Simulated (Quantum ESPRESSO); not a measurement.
# Simulated XPS, UPS and emission spectra of CsSnI3, part 10 of 17

Wanted: projected DOS of CsSnI3, weighted into photoemission and X-ray emission spectra, at several levels of theory.

Quantum ESPRESSO 7.5; DFT, PBE, plane waves, ultrasoft GBRV pseudopotentials, scalar-relativistic (the session's first sound run).

So far. Step 6 (With spin–orbit coupling: self-consistent run): The run ends at a pressure of 0.80 GPa. Step 10 (With LDA: self-consistent run): The run ends at a pressure of -1.31 GPa.

The database entry behind the starting cell lists a temperature of 500 K, so it need not match the best structure at ambient conditions.

### 12. Projected DOS and spectra

Level of this step: DFT, LDA, plane waves, ultrasoft GBRV pseudopotentials, scalar-relativistic (Quantum ESPRESSO).

projwfc.x splits the states by atom and shell, which the spectra need, since each shell has its own cross section.

Contents of projwfc.in:

```
&projwfc
  prefix = 'pes'
  outdir = './tmp'
  filpdos = 'pes'
  ngauss = 0
  degauss = 0.00735
  DeltaE = 0.05
  Emin = -32.0
  Emax = 16.0
/
```

Command:

```bash
OMP_NUM_THREADS=1 mpirun -n 4 projwfc.x -nk 4 -in projwfc.in > projwfc.out
```

The log of the run:

```text
[banner, memory and clock lines left out]
Program PROJWFC v.7.5 starts

          URL

     ./tmp/pes.save/

     IMPORTANT: XC functional enforced from input :
     Exchange-correlation= PZ
                           (   1   1   0   0   0   0   0)
     Any further DFT definition will be discarded
     Please, verify this is what you really want

     G-vector sticks info

     Check: negative core charge=   -0.000003

     Gaussian broadening (read from input): ngauss,degauss=   0    0.007350

     Calling projwave ....

  Problem Sizes
  natomwfc =           34
  nbnd     =           36
  nkstot   =           20
  npwx     =         6931
  nkb      =           90

     Atomic states used for projection
     (read from pseudopotential files):

     state #   1: atom   1 (Cs ), wfc  1 (l=0 m= 1)
     state #   2: atom   1 (Cs ), wfc  2 (l=1 m= 1)
     state #   3: atom   1 (Cs ), wfc  2 (l=1 m= 2)
     state #   4: atom   1 (Cs ), wfc  2 (l=1 m= 3)
     state #   5: atom   1 (Cs ), wfc  3 (l=2 m= 1)
     state #   6: atom   1 (Cs ), wfc  3 (l=2 m= 2)
     state #   7: atom   1 (Cs ), wfc  3 (l=2 m= 3)
     state #   8: atom   1 (Cs ), wfc  3 (l=2 m= 4)
     state #   9: atom   1 (Cs ), wfc  3 (l=2 m= 5)
     state #  10: atom   1 (Cs ), wfc  4 (l=0 m= 1)
     state #  11: atom   1 (Cs ), wfc  5 (l=1 m= 1)
     state #  12: atom   1 (Cs ), wfc  5 (l=1 m= 2)
     state #  13: atom   1 (Cs ), wfc  5 (l=1 m= 3)
     state #  14: atom   2 (I  ), wfc  1 (l=0 m= 1)
     state #  15: atom   2 (I  ), wfc  2 (l=1 m= 1)
     state #  16: atom   2 (I  ), wfc  2 (l=1 m= 2)
     state #  17: atom   2 (I  ), wfc  2 (l=1 m= 3)
     state #  18: atom   3 (I  ), wfc  1 (l=0 m= 1)
     state #  19: atom   3 (I  ), wfc  2 (l=1 m= 1)
     state #  20: atom   3 (I  ), wfc  2 (l=1 m= 2)
     state #  21: atom   3 (I  ), wfc  2 (l=1 m= 3)
     state #  22: atom   4 (I  ), wfc  1 (l=0 m= 1)
     state #  23: atom   4 (I  ), wfc  2 (l=1 m= 1)
     state #  24: atom   4 (I  ), wfc  2 (l=1 m= 2)
     state #  25: atom   4 (I  ), wfc  2 (l=1 m= 3)
     state #  26: atom   5 (Sn ), wfc  1 (l=2 m= 1)
     state #  27: atom   5 (Sn ), wfc  1 (l=2 m= 2)
     state #  28: atom   5 (Sn ), wfc  1 (l=2 m= 3)
     state #  29: atom   5 (Sn ), wfc  1 (l=2 m= 4)
     state #  30: atom   5 (Sn ), wfc  1 (l=2 m= 5)
     state #  31: atom   5 (Sn ), wfc  2 (l=0 m= 1)
     state #  32: atom   5 (Sn ), wfc  3 (l=1 m= 1)
     state #  33: atom   5 (Sn ), wfc  3 (l=1 m= 2)
     state #  34: atom   5 (Sn ), wfc  3 (l=1 m= 3)

 k =   0.0000000000  0.0000000000  0.0000000000
==== e(   1) =   -18.33353 eV ====
     psi = 0.999*[#   1]
    |psi|^2 = 1.000
==== e(   2) =   -18.05440 eV ====
     psi = 0.499*[#  26]+0.499*[#  29]
    |psi|^2 = 1.000
==== e(   3) =   -18.05440 eV ====
     psi = 0.499*[#  26]+0.499*[#  29]
    |psi|^2 = 1.000
==== e(   4) =   -18.02989 eV ====
     psi = 0.332*[#  27]+0.332*[#  28]+0.332*[#  30]
    |psi|^2 = 1.000
==== e(   5) =   -18.02989 eV ====
     psi = 0.332*[#  27]+0.332*[#  28]+0.332*[#  30]
    |psi|^2 = 1.000
==== e(   6) =   -18.02989 eV ====
     psi = 0.332*[#  27]+0.332*[#  28]+0.332*[#  30]
    |psi|^2 = 1.000
==== e(   7) =    -9.39784 eV ====
     psi = 0.257*[#  14]+0.257*[#  18]+0.257*[#  22]+0.145*[#  10]+0.084*[#  31]

    |psi|^2 = 0.999
==== e(   8) =    -8.67665 eV ====
     psi = 0.311*[#  14]+0.311*[#  18]+0.311*[#  22]+0.032*[#   5]+0.032*[#   8]
          +0.001*[#  26]+0.001*[#  29]
    |psi|^2 = 0.999
==== e(   9) =    -8.67665 eV ====
     psi = 0.311*[#  14]+0.311*[#  18]+0.311*[#  22]+0.032*[#   5]+0.032*[#   8]
          +0.001*[#  26]+0.001*[#  29]
    |psi|^2 = 0.999
==== e(  10) =    -5.05637 eV ====
     psi = 0.328*[#   2]+0.328*[#   3]+0.328*[#   4]+0.002*[#  16]+0.002*[#  17]
          +0.002*[#  19]+0.002*[#  20]+0.002*[#  23]+0.002*[#  25]+0.001*[#  11]
          +0.001*[#  12]+0.001*[#  13]
    |psi|^2 = 1.000
==== e(  11) =    -5.05637 eV ====
     psi = 0.328*[#   2]+0.328*[#   3]+0.328*[#   4]+0.002*[#  16]+0.002*[#  17]
          +0.002*[#  19]+0.002*[#  20]+0.002*[#  23]+0.002*[#  25]+0.001*[#  11]
          +0.001*[#  12]+0.001*[#  13]
    |psi|^2 = 1.000
==== e(  12) =    -5.05637 eV ====
     psi = 0.328*[#   2]+0.328*[#   3]+0.328*[#   4]+0.002*[#  16]+0.002*[#  17]
          +0.002*[#  19]+0.002*[#  20]+0.002*[#  23]+0.002*[#  25]+0.001*[#  11]
          +0.001*[#  12]+0.001*[#  13]
    |psi|^2 = 1.000
==== e(  13) =    -2.45845 eV ====
     psi = 0.896*[#  31]+0.033*[#  14]+0.033*[#  18]+0.033*[#  22]
    |psi|^2 = 0.994
==== e(  14) =    -0.78410 eV ====
     psi = 0.171*[#  15]+0.171*[#  21]+0.171*[#  24]+0.099*[#  32]+0.099*[#  33]
          +0.099*[#  34]+0.022*[#  16]+0.022*[#  17]+0.022*[#  19]+0.022*[#  20]
          +0.022*[#  23]+0.022*[#  25]+0.018*[#  11]+0.018*[#  12]+0.018*[#  13]
          +0.001*[#   2]+0.001*[#   3]+0.001*[#   4]
    |psi|^2 = 0.999
==== e(  15) =    -0.78410 eV ====
     psi = 0.171*[#  15]+0.171*[#  21]+0.171*[#  24]+0.099*[#  32]+0.099*[#  33]
          +0.099*[#  34]+0.022*[#  16]+0.022*[#  17]+0.022*[#  19]+0.022*[#  20]
          +0.022*[#  23]+0.022*[#  25]+0.018*[#  11]+0.018*[#  12]+0.018*[#  13]
          +0.001*[#   2]+0.001*[#   3]+0.001*[#   4]
    |psi|^2 = 0.999
==== e(  16) =    -0.78410 eV ====
     psi = 0.171*[#  15]+0.171*[#  21]+0.171*[#  24]+0.099*[#  32]+0.099*[#  33]
          +0.099*[#  34]+0.022*[#  16]+0.022*[#  17]+0.022*[#  19]+0.022*[#  20]
          +0.022*[#  23]+0.022*[#  25]+0.018*[#  11]+0.018*[#  12]+0.018*[#  13]
          +0.001*[#   2]+0.001*[#   3]+0.001*[#   4]
    |psi|^2 = 0.999
[...]
psi = 0.166*[#  16]+0.166*[#  17]+0.166*[#  19]+0.166*[#  20]+0.166*[#  23]
          +0.166*[#  25]
[...]
psi = 0.166*[#  16]+0.166*[#  17]+0.166*[#  19]+0.166*[#  20]+0.166*[#  23]
          +0.166*[#  25]
[...]
psi = 0.166*[#  16]+0.166*[#  17]+0.166*[#  19]+0.166*[#  20]+0.166*[#  23]
          +0.166*[#  25]
[...]
psi = 0.130*[#  16]+0.130*[#  17]+0.130*[#  19]+0.130*[#  20]+0.130*[#  23]
          +0.130*[#  25]+0.055*[#  15]+0.055*[#  21]+0.055*[#  24]+0.010*[#  11]
          +0.010*[#  12]+0.010*[#  13]+0.006*[#  32]+0.006*[#  33]+0.006*[#  34]
          +0.001*[#   2]+0.001*[#   3]+0.001*[#   4]
[...]
psi = 0.130*[#  16]+0.130*[#  17]+0.130*[#  19]+0.130*[#  20]+0.130*[#  23]
          +0.130*[#  25]+0.055*[#  15]+0.055*[#  21]+0.055*[#  24]+0.010*[#  11]
          +0.010*[#  12]+0.010*[#  13]+0.006*[#  32]+0.006*[#  33]+0.006*[#  34]
          +0.001*[#   2]+0.001*[#   3]+0.001*[#   4]
[...]
psi = 0.130*[#  16]+0.130*[#  17]+0.130*[#  19]+0.130*[#  20]+0.130*[#  23]
[...]
psi = 0.499*[#  26]+0.499*[#  29]
[...]
psi = 0.499*[#  26]+0.499*[#  29]
[...]
+0.002*[#  13]
[...]
+0.002*[#  13]
[...]
+0.021*[#   8]+0.019*[#  32]+0.019*[#  33]+0.019*[#  34]
[...]
+0.155*[#  25]+0.020*[#  11]+0.020*[#  12]+0.020*[#  13]
[...]
+0.155*[#  25]+0.020*[#  11]+0.020*[#  12]+0.020*[#  13]
[...]
psi = 0.257*[#  15]+0.257*[#  21]+0.257*[#  24]+0.207*[#  31]
[...]
+0.004*[#  22]+0.001*[#  15]+0.001*[#  21]+0.001*[#  24]
[...]
k =   0.0000000000  0.1666666667  0.1666666667
[...]
psi = 0.998*[#   1]
[...]
psi = 0.499*[#  26]+0.499*[#  29]
[...]
psi = 0.499*[#  26]+0.499*[#  29]
[...]
+0.003*[#  34]+0.001*[#   6]+0.001*[#   7]+0.001*[#   9]
[...]
+0.159*[#  25]+0.014*[#   6]+0.014*[#   7]+0.014*[#   9]
[...]
+0.004*[#   7]+0.004*[#   9]+0.002*[#   5]+0.002*[#   8]
[...]
+0.006*[#  19]+0.006*[#  20]+0.006*[#  23]+0.006*[#  25]
[...]
+0.074*[#  24]+0.051*[#   6]+0.051*[#   7]+0.051*[#   9]
[...]
k =   0.0000000000  0.1666666667  0.3333333333
[...]
psi = 0.997*[#   1]
[...]
psi = 0.499*[#  26]+0.499*[#  29]
[...]
psi = 0.499*[#  26]+0.499*[#  29]
[...]
+0.002*[#  34]+0.001*[#  11]+0.001*[#  12]+0.001*[#  13]
[...]
k =   0.0000000000  0.1666666667 -0.5000000000
[...]
psi = 0.997*[#   1]
[...]
psi = 0.499*[#  26]+0.499*[#  29]
[...]
psi = 0.499*[#  26]+0.499*[#  29]
[...]
k =   0.0000000000  0.3333333333  0.3333333333
[...]
psi = 0.997*[#   1]
[...]
psi = 0.332*[#  27]+0.332*[#  28]+0.332*[#  30]+0.001*[#  10]
[...]
k =   0.0000000000  0.3333333333 -0.5000000000
[...]
psi = 0.997*[#   1]
[...]
psi = 0.333*[#  27]+0.333*[#  28]+0.333*[#  30]+0.001*[#  10]
[...]
k =   0.0000000000 -0.5000000000 -0.5000000000
[...]
psi = 0.997*[#   1]
[...]
psi = 0.499*[#  26]+0.499*[#  29]
[...]
psi = 0.499*[#  26]+0.499*[#  29]
[...]
psi = 0.333*[#  27]+0.333*[#  28]+0.333*[#  30]+0.001*[#  10]
[...]
k =   0.1666666667  0.1666666667  0.1666666667
[...]
psi = 0.998*[#   1]
[...]
psi = 0.499*[#  26]+0.499*[#  29]
[...]
psi = 0.499*[#  26]+0.499*[#  29]
[...]
psi = 0.332*[#  27]+0.332*[#  28]+0.332*[#  30]
[...]
psi = 0.333*[#  27]+0.333*[#  28]+0.333*[#  30]
[...]
+0.005*[#  34]+0.003*[#   6]+0.003*[#   7]+0.003*[#   9]
[...]
+0.005*[#  34]+0.003*[#   6]+0.003*[#   7]+0.003*[#   9]
[...]
psi = 0.331*[#   2]+0.331*[#   3]+0.331*[#   4]
[...]
+0.001*[#  14]+0.001*[#  18]+0.001*[#  22]
[...]
+0.017*[#  21]+0.017*[#  24]+0.006*[#  31]+0.002*[#  10]
[...]
+0.007*[#  25]+0.004*[#  11]+0.004*[#  12]+0.004*[#  13]
[...]
+0.002*[#  14]+0.002*[#  18]+0.002*[#  22]
[...]
+0.002*[#  14]+0.002*[#  18]+0.002*[#  22]
[...]
k =   0.1666666667  0.1666666667  0.3333333333
[...]
psi = 0.997*[#   1]
[...]
psi = 0.499*[#  26]+0.499*[#  29]
[...]
psi = 0.499*[#  26]+0.499*[#  29]
[...]
psi = 0.332*[#  27]+0.332*[#  28]+0.332*[#  30]
[...]
psi = 0.333*[#  27]+0.333*[#  28]+0.333*[#  30]
[...]
+0.001*[#  21]+0.001*[#  24]
[...]
+0.005*[#  34]+0.003*[#  11]+0.003*[#  12]+0.003*[#  13]
[...]
psi = 0.331*[#   2]+0.331*[#   3]+0.331*[#   4]
[...]
+0.004*[#   6]+0.004*[#   7]+0.004*[#   9]
[...]
+0.004*[#  22]
[...]
+0.005*[#  18]+0.005*[#  22]+0.001*[#  10]
[...]
+0.007*[#  34]+0.002*[#  10]
[...]
+0.002*[#  14]+0.002*[#  18]+0.002*[#  22]
[...]
+0.001*[#   7]+0.001*[#   9]
[...]
+0.005*[#  23]+0.005*[#  25]
[...]
+0.002*[#  19]+0.002*[#  20]+0.002*[#  23]+0.002*[#  25]
[...]
+0.002*[#  10]+0.002*[#  14]+0.002*[#  18]+0.002*[#  22]
[...]
+0.003*[#  22]
[...]
+0.010*[#  33]+0.010*[#  34]
[...]
+0.009*[#   8]
[...]
+0.002*[#  21]+0.002*[#  24]
[...]
+0.003*[#  22]
[...]
k =   0.1666666667  0.1666666667 -0.5000000000
[...]
psi = 0.997*[#   1]
[...]
psi = 0.499*[#  26]+0.499*[#  29]
[...]
psi = 0.499*[#  26]+0.499*[#  29]
[...]
+0.002*[#  13]
[...]
psi = 0.332*[#  27]+0.332*[#  28]+0.332*[#  30]
[...]
psi = 0.333*[#  27]+0.333*[#  28]+0.333*[#  30]
[...]
+0.002*[#  24]
[...]
|psi|^2 = 1.000
==== e(   9) =    -8.73220 eV ====
     psi = 0.314*[#  14]+0.314*[#  18]+0.314*[#  22]+0.013*[#   6]+0.013*[#   7]
          +0.013*[#   9]+0.005*[#  32]+0.005*[#  33]+0.005*[#  34]
    |psi|^2 = 0.999
==== e(  10) =    -5.05621 eV ====
     psi = 0.329*[#   2]+0.329*[#   3]+0.329*[#   4]+0.002*[#   5]+0.002*[#   8]
          +0.001*[#  16]+0.001*[#  17]+0.001*[#  19]+0.001*[#  20]+0.001*[#  23]
          +0.001*[#  25]
    |psi|^2 = 1.000
==== e(  11) =    -5.04761 eV ====
     psi = 0.330*[#   2]+0.330*[#   3]+0.330*[#   4]+0.001*[#  31]+0.001*[#  14]
          +0.001*[#  18]+0.001*[#  22]
    |psi|^2 = 1.000
==== e(  12) =    -5.04527 eV ====
     psi = 0.331*[#   2]+0.331*[#   3]+0.331*[#   4]+0.001*[#  11]+0.001*[#  12]
          +0.001*[#  13]
    |psi|^2 = 1.000
==== e(  13) =    -3.74341 eV ====
     psi = 0.637*[#  31]+0.089*[#  15]+0.089*[#  21]+0.089*[#  24]+0.021*[#  14]
          +0.021*[#  18]+0.021*[#  22]+0.005*[#  32]+0.005*[#  33]+0.005*[#  34]
          +0.004*[#   6]+0.004*[#   7]+0.004*[#   9]
    |psi|^2 = 0.998
==== e(  14) =    -0.28804 eV ====
     psi = 0.198*[#  15]+0.198*[#  21]+0.198*[#  24]+0.093*[#  32]+0.093*[#  33]
          +0.093*[#  34]+0.014*[#   6]+0.014*[#   7]+0.014*[#   9]+0.012*[#  16]
          +0.012*[#  17]+0.012*[#  19]+0.012*[#  20]+0.012*[#  23]+0.012*[#  25]
          +0.004*[#  14]+0.004*[#  18]+0.004*[#  22]
    |psi|^2 = 0.998
==== e(  15) =    -0.07441 eV ====
     psi = 0.175*[#  15]+0.175*[#  21]+0.175*[#  24]+0.087*[#  32]+0.087*[#  33]
          +0.087*[#  34]+0.041*[#  31]+0.018*[#  16]+0.018*[#  17]+0.018*[#  19]
          +0.018*[#  20]+0.018*[#  23]+0.018*[#  25]+0.010*[#   6]+0.010*[#   7]
          +0.010*[#   9]+0.005*[#  11]+0.005*[#  12]+0.005*[#  13]+0.005*[#  14]
          +0.005*[#  18]+0.005*[#  22]
    |psi|^2 = 0.998
==== e(  16) =     0.71468 eV ====
     psi = 0.133*[#  16]+0.133*[#  17]+0.133*[#  19]+0.133*[#  20]+0.133*[#  23]
          +0.133*[#  25]+0.113*[#  10]+0.010*[#  32]+0.010*[#  33]+0.010*[#  34]
          +0.007*[#   5]+0.007*[#   8]+0.006*[#  14]+0.006*[
```

Run time: 1.6 s. Hardware: 4 MPI ranks of Arm Neoverse V2, shared host; 5.9 s of CPU time.

This step gave:

```
gap from the DOS mesh                          : 0.278 eV
share of occupied states in no projected shell : 0.0019 of the occupied states in the window
```

The DOS has structure finer than the step of the table below, so its rows give means over 1 eV, whole bins alone (the curve runs from -22.5 to 5.72 eV). Peaks (eV: height): total -21.9: 48.3, -12.7: 14.6, -8.9: 26.6, -2.2: 13.4; I 5p -4.1: 3.44, -3.3: 8.01, -2.2: 12.1; Cs 5p -8.9: 26.4; I 5s -12.7: 12.8; Sn 5p -4.1: 1.42, 0.7: 1.62, 1.9: 2.82, 3.5: 2.04.

Table of DOS by E, zero at the valence-band maximum; means over each step; 7 of 11 lines; values in states/eV/cell:

```
E (eV)   total     I 5p    Cs 5p     I 5s    Sn 5p    Sn 5s    Cs 5d
   -14  1.1e-4        0        0   8.6e-5        0   8.6e-6        0
   -13    5.74  0.00821  0.00525     4.82    0.148   0.0822    0.262
   -12   0.261   4.4e-5   4.6e-5    0.244  0.00297   6.8e-5   0.0103
   -11       0        0        0        0        0        0        0
   -10       0        0        0        0        0        0        0
    -9    6.02   0.0380     5.93  0.00744   7.7e-4   0.0111  0.00850
    -8    1.19    0.354   4.1e-4   0.0601   0.0153    0.740   0.0124
    -7   0.787    0.165   5.5e-5   0.0605   0.0137    0.536  0.00520
    -6  0.0125   3.7e-4        0  0.00120   5.5e-5   0.0107        0
    -5   0.632    0.404        0   1.9e-5    0.194        0   0.0194
    -4    2.41     1.56        0   0.0282    0.659   0.0560   0.0565
    -3    6.00     4.83        0   0.0602    0.297   0.0500    0.265
    -2    8.14     7.35        0   0.0204    0.197    0.176    0.240
    -1   0.788    0.497        0  0.00444   0.0718    0.196  0.00251
     0   0.193   0.0226        0   0.0131    0.138  0.00936  0.00488
     1    1.03   0.0998        0   0.0522    0.829  0.00144   0.0114
     2    1.94    0.383        0   0.0857     1.18   0.0602   0.0318
     3    3.13    0.462        0    0.155    0.782   0.0350    0.626
     4    7.43    0.682        0    0.228    0.901   0.0110     3.50
     5    6.05    0.498        0   0.0563    0.293  0.00152     2.97
```

Side by side:

```
                  quantity  this run  base run  difference
gap from the DOS mesh (eV)     0.278     0.301     -0.0230
```

(Part 10 of 17 ends here.)

[Logs are printed without paths, hosts, clocks, repeated set-up lines and the standing remarks that a program may print on its own settings, such as how far it seeks lower states.]

[Hosts, paths, dates, database ids (printed as entryN), source tags and the programs' standing remarks are cut or masked in the printed files.]

[Maps of the electrostatic potential energy from the unnamed code leave out the sawtooth potential of an applied field or a dipole correction, so their vacuum need not be flat; work functions include it.]

[Peak lists hold at most the 14 tallest peaks of each spectrum; further lines can be left out.]
